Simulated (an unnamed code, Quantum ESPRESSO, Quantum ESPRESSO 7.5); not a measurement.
**W2COS MXene, 1 layer: biaxial strain by an ASE script**

Wanted: deformation of the bands of W2COS MXene, 1 layer, driven from Python.

Method: plane-wave DFT, PBE, GBRV ultrasoft pseudopotentials (geometry by the unnamed code with PAW datasets; geometry under PBE), in Quantum ESPRESSO 7.5.

### Step 1. The starting structure

The cell holds 5 atoms: 1 S, 2 W, 1 C and 1 O. Its edges and angles: a = 3.125 Å, b = 3.125 Å, c = 20.317 Å, α = 90.0°, β = 90.0°, γ = 120.0°. It derives from W2COS. Vacuum lies along c.

### Step 2. Relaxation with the unnamed code

A relaxation in the unnamed code fixes the structure of this slab for the runs on it.

input.yaml

```yaml
crystal:
  lattice:
    - [3.125408, 0.0, 0.0]
    - [-1.562704, 2.7066827252, 0.0]
    - [0.0, 0.0, 20.3172382404]
  atoms:
    - { symbol: S, position: [0.3333333333, 0.6666666667, 0.3691446599] }
    - { symbol: W, position: [0.6666666667, 0.3333333333, 0.4548767707] }
    - { symbol: C, position: [0.0, 0.0, 0.515574131] }
    - { symbol: W, position: [0.3333333333, 0.6666666667, 0.5762714912] }
    - { symbol: O, position: [0.6666666667, 0.3333333333, 0.6308553401] }
kpoints:
  mp_grid: { grid: [12, 12, 1] }
hamiltonian:
  xc: pbe
scf:
  occupations: { method: fermi_dirac, width: 0.05 }
  convergence: { dr2_threshold: 1.0e-08 }
efield:
  axis: 3
  dipole_correction: true
  ramp_position: 0.97
  ramp_width: 0.04
relax:
  f_tol: 0.01
  cell: { fix: [c, alpha, beta] }
output:
  write_potential: true
  write_density: true
  volumetric_format: npy
```

The run is started by

```
> dft run input.yaml --threads 2 --pin off --max-ram 4096MiB --backend cpu --events-out ev --progress --plain --runs-dir out
```

Numbers of over 12 decimals in the logs are rounded to 6 here.

What it wrote:

```text
Warning: relax.cell: scf.convergence.dr2_threshold = 1e-8 eV is looser than the 5e-10 eV advised for a relaxation that steers and ends on the stress (1e-10 eV for each atom of the cell: 5). What an SCF threshold leaves in a stress goes as its square root, and in the free energy as the threshold itself, and one threshold admits the most on a small cell: [figures from the program's tests cut] Set scf.convergence.dr2_threshold to 5e-10 eV or tighter. The threshold is an SCF's pass mark: one that does not reach it within its budget of iterations ends unconverged, or closes short of it on a stop that the run arms, and scf.convergence.dr2_threshold's page says what that costs each kind of run
Engine: dft, x86_64-unknown-linux-gnu
Pseudopotentials: kind: paw
Pseudopotential: S, paw, valence charge 6, recommended cutoff 420 eV (normal), S.paw
Pseudopotential: W, paw, valence charge 14, recommended cutoff 420 eV (normal), W.paw
Pseudopotential: C, paw, valence charge 4, recommended cutoff 420 eV (normal), C.paw
Pseudopotential: O, paw, valence charge 6, recommended cutoff 420 eV (normal), O.paw
Functional definition: PBE
  parameter kappa = 0.804
  parameter beta = 0.066725
  exchange = pbe_x(kappa = kappa, mu = beta*pi^2/3)
  correlation = pbe_c(beta = beta)
Crystal: 5 atoms, lattice volume = 171.873 Å³
Basis set: ecut = 420 eV, 3343 PW (Γ), exchange–correlation on 48×48×288 points (8 copies of the dense FFT grid, shifted against one another)
Bands: 27, of which v1, the nominal top of the filled ones, is band 22 counted from 1 (21 counted from 0)
Symmetry: 6 space group operations
Space group: P3m1 (ITA 156), of the structure as read, at distance tolerance 5.6e-5 Å
k-points: 19 of 144 (time reversal used)
Non-local potential: S, projectors of the file, l = 0: 2, l = 1: 2, l = 2: 2
Non-local potential: W, projectors of the file, l = 0: 3, l = 1: 2, l = 2: 2, l = 3: 1
Non-local potential: C, projectors of the file, l = 0: 2, l = 1: 2, l = 2: 1
Non-local potential: O, projectors of the file, l = 0: 2, l = 1: 2, l = 2: 1
PAW form: soft (Blöchl's): semilocal exchange-correlation on the pseudo side does not see the compensation charge
PAW one-centre angular grid: S, 110 points (default); XC on 64 Gauss nodes
PAW one-centre angular grid: W, 590 points (default); XC on 64 Gauss nodes
PAW one-centre angular grid: C, 110 points (default); XC on 64 Gauss nodes
PAW one-centre angular grid: O, 110 points (default); XC on 64 Gauss nodes
Initial density: superposition of atomic densities (neutral atoms: chi_scale 0, normalization atom), corrected by the library's trained network
Initial wavefunctions: pseudopotential atomic-orbital guess
Functional: x = pbe(κ = 0.804, μ = 0.219515), c = pbe(β = 0.066725)
SCF iter   1: F=—  HF=-22489.990843 eV  |F-HF|=—  |Δ(HF+E_count)|=         —  Δρ=5.04e-3  dr2=4.69e-2  ethr=1.77e-3  p=-0.025 e·Å  D=-2.60e-2 V/Å  ΔV_dip=0.53 eV  dr2_dipole=2.14e-3  V_vac-E_F(+/−)=5.60/5.07 eV  ⟨swp⟩=9.3  Hψ=3107  notcnv=0
efield: sawtooth ramp at fractional position 0.9700 (set: `efield.ramp_position`, or a place that a band, a saddle search or an elastic batch's reference lends), width 0.0400; the density the first Hamiltonian is built on has a dipole p = -0.025 e·Å; the dipole correction subtracts the counter field D = -2.60e-2 V/Å, which shifts the + side's vacuum level by +0.53 eV against the − side's; the planar-averaged density in the ramp window peaks in size at 3.8e-5 e/Å³
preconditioner: auto → LDOS  [metal: Δε(μ)=0.111 eV  Ē_g=8.339 eV  σ=0.050 eV  W_gap=0.43  n_scr=14 (ndim 8)  ℏωp=15.0 eV  f_vac=0.596  D(μ)=2.63/eV (n_scr^D=10)  β→1.0]
SCF iter   2: F=—  HF=-22489.990602 eV  |F-HF|=—  |Δ(HF+E_count)|=   2.41e-4  Δρ=3.28e-3  dr2=2.35e-2  ethr=1.06e-4  p=-0.021 e·Å  D=-2.18e-2 V/Å  ΔV_dip=0.44 eV  dr2_dipole=1.22e-3  V_vac-E_F(+/−)=5.43/4.99 eV  ⟨swp⟩=2.1  Hψ=1027  notcnv=0
SCF iter   3: F=—  HF=-22489.987031 eV  |F-HF|=—  |Δ(HF+E_count)|=   3.57e-3  Δρ=7.10e-4  dr2=9.32e-4  ethr=5.34e-5  p=-0.024 e·Å  D=-2.57e-2 V/Å  ΔV_dip=0.52 eV  dr2_dipole=2.18e-5  V_vac-E_F(+/−)=5.49/4.96 eV  ⟨swp⟩=2.0  Hψ=874  notcnv=0
SCF iter   4: F=—  HF=-22489.986949 eV  |F-HF|=—  |Δ(HF+E_count)|=   8.22e-5  Δρ=1.39e-4  dr2=6.81e-5  ethr=2.12e-6  p=-0.024 e·Å  D=-2.56e-2 V/Å  ΔV_dip=0.52 eV  dr2_dipole=1.48e-5  V_vac-E_F(+/−)=5.48/4.96 eV  ⟨swp⟩=2.7  Hψ=863  notcnv=0
SCF iter   5: F=—  HF=-22489.986976 eV  |F-HF|=—  |Δ(HF+E_count)|=   2.73e-5  Δρ=3.50e-5  dr2=2.61e-6  ethr=1.55e-7  p=-0.024 e·Å  D=-2.56e-2 V/Å  ΔV_dip=0.52 eV  dr2_dipole=1.37e-7  V_vac-E_F(+/−)=5.48/4.96 eV  ⟨swp⟩=2.3  Hψ=777  notcnv=0
SCF iter   6: F=—  HF=-22489.986964 eV  |F-HF|=—  |Δ(HF+E_count)|=   1.24e-5  Δρ=1.23e-5  dr2=1.12e-6  ethr=5.93e-9  p=-0.024 e·Å  D=-2.56e-2 V/Å  ΔV_dip=0.52 eV  dr2_dipole=2.77e-7  V_vac-E_F(+/−)=5.48/4.96 eV  ⟨swp⟩=2.8  Hψ=1116  notcnv=0
SCF iter   7: F=—  HF=-22489.986964 eV  |F-HF|=—  |Δ(HF+E_count)|=   9.22e-8  Δρ=2.87e-6  dr2=1.35e-8  ethr=2.55e-9  p=-0.024 e·Å  D=-2.56e-2 V/Å  ΔV_dip=0.52 eV  dr2_dipole=7.72e-10  V_vac-E_F(+/−)=5.48/4.96 eV  ⟨swp⟩=1.8  Hψ=622  notcnv=0
SCF iter   8: F=-22489.986964 eV  HF=-22489.986964 eV  |F-HF|=1.10e-8  |Δ(HF+E_count)|=   6.58e-8  Δρ=9.67e-7  dr2=2.77e-9  ethr=2.27e-11  p=-0.024 e·Å  D=-2.56e-2 V/Å  ΔV_dip=0.52 eV  dr2_dipole=3.38e-10  V_vac-E_F(+/−)=5.48/4.96 eV  ⟨swp⟩=11.5  Hψ=4297  notcnv=0
SCF 1 converged in 8 iterations: F = -22489.986964 eV  dr2 = 2.77e-9
  greatest PAW one-centre occupation: 1.000 electrons in one spin orbital (limit 2), on the W atom at site 3 (counted from 0), in its partial waves of l = 0
relax step   1: F+E_penalty+E_count = -22489.98696390 eV  Δ(F+E_penalty+E_count) = +0.000e0 eV  max|allowed force component| = 1.851e0 eV/Å  Δτ_max = 0.0000 Å  P = -3.416 GPa  Ω = 171.873 Å³  fix = [c, alpha, beta]  reactions: c -5.897 GPa  (8 SCF iters, accepted)
Crystal: 5 atoms, lattice volume = 173.705 Å³
Basis set: ecut = 420 eV, 3355 PW (Γ), exchange–correlation on 48×48×288 points (8 copies of the dense FFT grid, shifted against one another)
Initial density: handed on by an earlier stage of this run
Initial wavefunctions: those handed on with the density
iter 1 solved again at ethr=8.78e-4 eV; its pass at ethr=3.10e-3 eV (dr2=3.86e-1 eV) is discarded
SCF iter   1: F=—  HF=-22490.389206 eV  |F-HF|=—  |Δ(HF+E_count)|=         —  Δρ=1.32e-2  dr2=3.91e-1  ethr=8.78e-4  p=-0.025 e·Å  D=-2.56e-2 V/Å  ΔV_dip=0.52 eV  dr2_dipole=5.21e-2  V_vac-E_F(+/−)=5.62/5.10 eV  ⟨swp⟩=1.1  Hψ=3794  notcnv=0
[...]
relax step   6: F+E_penalty+E_count = -22490.37301776 eV  Δ(F+E_penalty+E_count) = -1.328e-4 eV  max|allowed force component| = 2.660e-2 eV/Å  Δτ_max = 0.0025 Å  P = -0.004 GPa  Ω = 178.041 Å³  energy of the carried Pulay correction = -4.561e-3 eV  fix = [c, alpha, beta]  reactions: c -0.011 GPa  (6 SCF iters, accepted)
[...]
relax step   7: F+E_penalty+E_count = -22490.37305120 eV  Δ(F+E_penalty+E_count) = -3.343e-5 eV  max|allowed force component| = 2.624e-3 eV/Å  Δτ_max = 0.0012 Å  P = -0.009 GPa  Ω = 178.019 Å³  energy of the carried Pulay correction = -4.545e-3 eV  fix = [c, alpha, beta]  reactions: c -0.027 GPa  (5 SCF iters, accepted)
[...]
relax step   8: F+E_penalty+E_count = -22490.37858398 eV  Δ(F+E_penalty+E_count) = -5.533e-3 eV  max|allowed force component| = 1.985e-3 eV/Å  Δτ_max = 0.0000 Å  P = +0.035 GPa  Ω = 178.019 Å³  fix = [c, alpha, beta]  reactions: c -0.003 GPa  stress off target by 5.33e-2 GPa on what of the cell is left free  SCF on the basis re-selected at this cell (its energy is not comparable with the rows above)  (5 SCF iters)
[...]
relax step   9: F+E_penalty+E_count = -22490.37851936 eV  Δ(F+E_penalty+E_count) = +6.461e-5 eV  max|allowed force component| = 4.760e-4 eV/Å  Δτ_max = 0.0009 Å  P = +0.002 GPa  Ω = 178.135 Å³  energy of the carried Pulay correction = -8.548e-5 eV  fix = [c, alpha, beta]  reactions: c +0.001 GPa  (5 SCF iters, accepted)
iter 1 solved again at ethr=3.58e-7 eV; its pass at ethr=3.10e-3 eV (dr2=1.58e-4 eV) is discarded
SCF iter   1: F=—  HF=-22490.378685 eV  |F-HF|=—  |Δ(HF+E_count)|=         —  Δρ=4.36e-6  dr2=1.02e-8  ethr=3.58e-7  p=-0.039 e·Å  D=-3.97e-2 V/Å  ΔV_dip=0.81 eV  dr2_dipole=2.04e-10  V_vac-E_F(+/−)=5.75/4.95 eV  ⟨swp⟩=4.3  Hψ=4683  notcnv=0
efield: sawtooth ramp at fractional position 0.9700 (set: `efield.ramp_position`, or a place that a band, a saddle search or an elastic batch's reference lends), width 0.0400; the density the first Hamiltonian is built on has a dipole p = -0.039 e·Å; the dipole correction subtracts the counter field D = -3.97e-2 V/Å, which shifts the + side's vacuum level by +0.81 eV against the − side's; the planar-averaged density in the ramp window peaks in size at 3.5e-6 e/Å³
eigensolver tolerance schedule: the retry pair's looser diagonalisation over-reported the residual by 15403.75 of it (diagonalisation noise at an unbounded share of the residual, at the tolerance the schedule requests for it); recorded, not acted on — ethr = c·dr2/N_el stays at c = 1.0e-1
preconditioner: auto → LDOS  [metal: Δε(μ)=0.106 eV  Ē_g=8.512 eV  σ=0.050 eV  W_gap=0.43  n_scr=12 (ndim 8)  ℏωp=14.7 eV  f_vac=0.616  D(μ)=1.19/eV (n_scr^D=6)  β→1.0]
SCF iter   2: F=—  HF=-22490.378653 eV  |F-HF|=—  |Δ(HF+E_count)|=   3.20e-5  Δρ=3.04e-6  dr2=2.11e-8  ethr=2.32e-11  p=-0.039 e·Å  D=-3.97e-2 V/Å  ΔV_dip=0.81 eV  dr2_dipole=1.20e-9  V_vac-E_F(+/−)=5.75/4.95 eV  ⟨swp⟩=6.3  Hψ=2181  notcnv=0
SCF iter   3: F=-22490.378653 eV  HF=-22490.378653 eV  |F-HF|=4.40e-10  |Δ(HF+E_count)|=  7.02e-10  Δρ=9.06e-7  dr2=1.09e-9  ethr=2.27e-11  p=-0.039 e·Å  D=-3.97e-2 V/Å  ΔV_dip=0.81 eV  dr2_dipole=6.49e-11  V_vac-E_F(+/−)=5.75/4.95 eV  ⟨swp⟩=12.7  Hψ=4715  notcnv=0
SCF 10 converged in 3 iterations: F = -22490.378653 eV  dr2 = 1.09e-9
relax step  10: F+E_penalty+E_count = -22490.37865268 eV  Δ(F+E_penalty+E_count) = -1.333e-4 eV  max|allowed force component| = 4.896e-4 eV/Å  Δτ_max = 0.0000 Å  P = +0.003 GPa  Ω = 178.135 Å³  fix = [c, alpha, beta]  reactions: c +0.001 GPa  stress off target by 3.69e-3 GPa on what of the cell is left free  SCF on the basis re-selected at this cell (its energy is not comparable with the rows above)  (3 SCF iters)
basis re-selected at this cell: Δ(F+E_penalty+E_count) = -1.333e-4 eV, ΔP = +0.000 GPa vs the last step (what re-selecting the basis moved, of the pressure what is left beyond the Pulay correction that the steps carried, after the strain that the cell walked since its last selection, with what the two solves' SCF thresholds leave and, on support functions, any second-order correction that the steps lacked; it is no m [...]
WARN: The output density's exchange-correlation potential varies sharply where the density is thin. Do not read a vacuum level from v_tot or v_xc, or from such a field of the output density. On a cell that repeats whose density bears no net charge and no dipole along the vacuum's axis use v_es (v_loc + v_h of the components); under efield.dipole_correction with no amplitude use v_es + v_field, which holds any externa [...]
SCF converged after 3 iterations
Free energy (F): -22490.378653 eV
Harris-Foulkes:  -22490.378653 eV  (|F-HF|=4.40e-10)
Internal energy: -22490.368012 eV  (E = F + TS)
E sigma→0 (E₀):  -22490.373333 eV
Entropy (-TS):   -0.010640 eV (-2.128 meV/atom)
Fermi energy:    2.274190 eV
Dipole field:    D = -0.039700 V/Å  (p = -0.039083 e·Å, saw-weighted, corrected)
Work function:   Φ+ = 5.7544 eV   Φ− = 4.9478 eV
Levels:          The Fermi level and band energies are counted from a zero that moves with the ramp; work functions are not
--- Per-component energies (eV) ---
  E_band       = -872.834240
  E_kinetic    = 1273.547406
  E_local      = -37242.003017  (includes V_loc(G=0)·N_el)
  E_nonlocal   = 102.843611
  E_hartree    = 18003.988291
  E_xc         = -753.551385
  E_vxc        = -719.669175  (∫ρ·V_xc dr)
  E_paw        = -17981.580234  (= ΣΔE_a)
  E_vpaw       = -296.278637  (= ΣTr[D̂ρ^β])
  E_aug_tail   = 0.002299  (compensation charges beyond the density's cutoff)
  E_efield     = 0.000776  (sawtooth field / dipole correction)
  E_vefield    = 0.743943  (∫n·V_field dr)
  E_ewald      = 14106.384240
  E_smearing   = -0.010640  (= −TS)
  E_closure    = -0.000000  (closes the sum)
  Σ components = -22490.378653   (vs F -22490.378653, Δ=0.00e0)
--- Forces (eV/Å), atoms counted from 1 ---
  atom   1  S      0.00000000    -0.00000000    -0.00026701
  atom   2  W     -0.00000000     0.00000000     0.00011899
  atom   3  C      0.00000000    -0.00000000    -0.00049317
  atom   4  W      0.00000000     0.00000000     0.00039771
  atom   5  O     -0.00000000     0.00000000     0.00022574
  max |Σ_I F_I| component: 1.77e-5 eV/Å
--- Stress (GPa, compression-positive) ---
        0.003694       0.000000      -0.000000
        0.000000       0.003694       0.000000
       -0.000000       0.000000       0.000951
  P = ⅓ Tr σ = 0.0028 GPa (0.028 kbar)
--- Band table (eV; the first three rows and the last of 19) ---
  k-point 0: bands = [... 18 lower, -0.3311, -0.3311, 0.9985, 0.9985, 1.2391, 2.9163, 2.9163, 3.3718, ... 1 higher]
  k-point 1: bands = [... 18 lower, -0.4958, -0.4154, 0.5221, 1.1838, 1.6594, 2.9824, 3.0464, 3.6638, ... 1 higher]
  k-point 2: bands = [... 18 lower, -0.6168, -0.3737, -0.0379, 1.4022, 2.0678, 3.0238, 3.4967, 3.9661, ... 1 higher]
  k-point 18: bands = [... 18 lower, -2.2003, -2.0749, 1.3697, 1.6183, 1.9330, 3.6672, 4.1876, 4.5285, ... 1 higher]
--- Relaxed structure (8 steps of the walk, 7 accepted, 2 SCFs on fresh bases) ---
  F+E_penalty+E_count = -22490.37865268 eV   max|allowed force component| = 4.896e-4 eV/Å   (the final SCF, on the basis selected at the relaxed cell)
  cell:  # Å, volume = 178.1354 Å³
    - [3.181834, 0.0, 0]
    - [-1.590917, 2.755549, 0]
    - [0, 0, 20.3172382404]
  atoms:
    - { symbol: S, position: [0.333333, 0.666667, 0.379455] }
    - { symbol: W, position: [0.666667, 0.333333, 0.460678] }
    - { symbol: C, position: [1.0006805619652941e-19, 0, 0.515677] }
    - { symbol: W, position: [0.333333, 0.666667, 0.568248] }
    - { symbol: O, position: [0.666667, 0.333333, 0.622664] }
```

Wall time 14 s (2 threads of AMD EPYC 9R45, shared host); peak memory 0.53 GiB; 27 s of CPU time.

Relaxation path:

```csv
step,energy less that of the first step (eV),largest force component (eV/Å),pressure (GPa),volume (Å³)
1,0.0000,1.8515,-3.42,171.87
2,-0.3561,0.3563,1.81,173.70
3,-0.3499,0.6653,0.50,180.86
4,-0.3843,0.2374,0.00,177.19
5,-0.3859,0.0829,0.03,178.01
6,-0.3861,0.0266,0.00,178.04
7,-0.3861,0.0026,-0.01,178.02
8*,-0.3916,0.0020,0.03,178.02
9,-0.3916,0.0005,0.00,178.14
10*,-0.3917,0.0005,0.00,178.14
```

Relaxation steps marked * repeat the geometry before them on a plane-wave basis chosen anew for their cell, so energy and pressure can jump there. Relaxation step 3 was tried and not accepted.

Forces are held to the 6 operations that the run works with; a distortion that breaks them can't arise in this run.

```csv
cell as run,before,after,change
a (Å),3.125,3.182,+1.8 %
b (Å),3.125,3.182,+1.8 %
```

The atoms that moved most (Å, along periodic axes as changes of fractional coordinates times the final cell, across vacuum about the mean position):

```csv
atom,dx,dy,dz,length
S1,0.000,0.000,0.209,0.209
O5,0.000,0.000,-0.166,0.166
W4,0.000,0.000,-0.163,0.163
W2,0.000,0.000,0.118,0.118
```

The relaxed structure:

```xyz
5
Lattice="3.1818 0.0000 0.0000 -1.5909 2.7555 0.0000 0.0000 0.0000 20.3172" Properties=species:S:1:pos:R:3
S     0.0000    1.8370    7.7095
W     1.5909    0.9185    9.3597
C     0.0000    0.0000   10.4771
W     0.0000    1.8370   11.5452
O     1.5909    0.9185   12.6508
```

This step gave:

| Property | Result |
| --- | --- |
| free energy | -22490.3787 eV |
| energy at zero smearing | -22490.3733 eV |
| smearing term TS | 0.01064 eV |
| Fermi energy | 2.274 eV |
| symmetry operations | 6 |
| work function of the upper face | 5.754 eV |
| work function of the lower face | 4.948 eV |
| dipole along the normal | -0.03908 e·Å |

(Continued in part 2 of 2.)

[Logs are printed without paths, hosts, clocks, repeated set-up lines and the standing remarks that a program may print on its own settings, such as how far it seeks lower states.]

[Hosts, paths, dates, database ids (printed as entryN), source tags and the programs' standing remarks are cut or masked in the printed files.]

[Maps of the electrostatic potential energy from the unnamed code leave out the sawtooth potential of an applied field or a dipole correction, so their vacuum need not be flat; planar profiles and work functions include it.]
